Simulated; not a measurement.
Records of electronic-structure calculations.

```
K2HN: relaxing a made-up structure
1.0
    -2.37373    3.46697    2.44675
     2.37373   -3.46697    2.44675
     2.37373    3.46697   -2.44675
K N H
2 1 1
Direct
  0.27340 0.53169 0.74171
  0.78998 0.53169 0.25829
  0.96184 0.96184 0.00000
  0.17528 0.17528 0.00000
# method: DFT, PBEsol, plane-wave PAW, files of the set soft_1, scalar-relativistic, no spin, cell and ions relaxed at zero pressure; PAW set soft_1
# program: unnamed code
# settings: cutoff 420 eV, 8×8×8 k-mesh, Fermi-Dirac occupations, smearing width 0.05 eV, PAW set soft 1
# cost: 1 run, 28 s in all on 4 threads of Arm Neoverse V2, shared host (the runs of this entry)
# space group, relaxed: Imm2
# conventional cell: a = 4.747, b = 6.934, c = 4.893 Å; α = 90.0°, β = 90.0°, γ = 90.0°
# volume per atom: 20.14 Å³ (guess 22.37)
```

[Logs are printed without paths, hosts, clocks, repeated set-up lines and the standing remarks that a program may print on its own settings, such as how far it seeks lower states.]

[Hosts, paths, dates, database ids (printed as entryN), source tags and the programs' standing remarks are cut or masked in the printed files.]
